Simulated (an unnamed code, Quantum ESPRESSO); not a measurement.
# puckered GeSe, 1 layer: the energy at a withheld member of a series

How the rows were computed: Quantum ESPRESSO 7.5, PBE, GBRV ultrasoft. Cell and atoms are first relaxed; each strained cell is then held, the other axis too, and the atoms relax in it. A periodic run with 15 Å of vacuum in the starting cell gives the vacuum levels, and bands follow along a path. The series steps strain along the first axis. Energies count from the lowest.

| strain along the first axis | energy (eV) |
| --- | --- |
| -4 % | 0.0202 |
| -3 % | 0.0110 |
| -2 % | 0.0048 |
| -1 % | 0.0013 |
| 0 % | 0.0000 |
| 1 % | 0.0007 |
| 2 % | 0.0031 |
| 3 % | 0.0069 |

One more run was made and is withheld. What is the energy at 4 %?

**Fit.** The rows at 2 % and 3 % give a slope of (0.0069 − (0.0031))/(3 − (2)) = 0.0038, so a straight line gives 0.0107 eV. A parabola through these and the row at 1 % gives 0.0121 eV.

What the calculation gave: 0.0120 eV. The line misses by −0.0013 and the parabola by +0.0001 eV. The parabola does better.

**Limits.** Semilocal gaps are too small; the 1×1 cell can't ripple over many cells under compression as a free sheet would. No spin-orbit coupling.

Measured cost of this study's runs, whether or not they are used above (PBE, GeSe, 4 atoms), all on 4 MPI ranks of Arm Neoverse V2, shared host:

| program | run | k-mesh | cutoff | runs | wall time |
| --- | --- | --- | --- | --- | --- |
| Quantum ESPRESSO's pw.x | relaxation of atoms | 8×8×1 | 50 Ry | 9 | 48 s to 8.7 min each |
| Quantum ESPRESSO's pw.x | SCF | 8×8×1 | 40 Ry | 9 | 24 to 31 s each |
| Quantum ESPRESSO's pp.x | post-processing | – | – | 9 | 0.94 to 1 s each |
| Quantum ESPRESSO's pw.x | bands at fixed density | – | 40 Ry | 9 | 40 to 56 s each |

Each time is that of one step. Some steps read the files of earlier runs, which need not all be listed here.
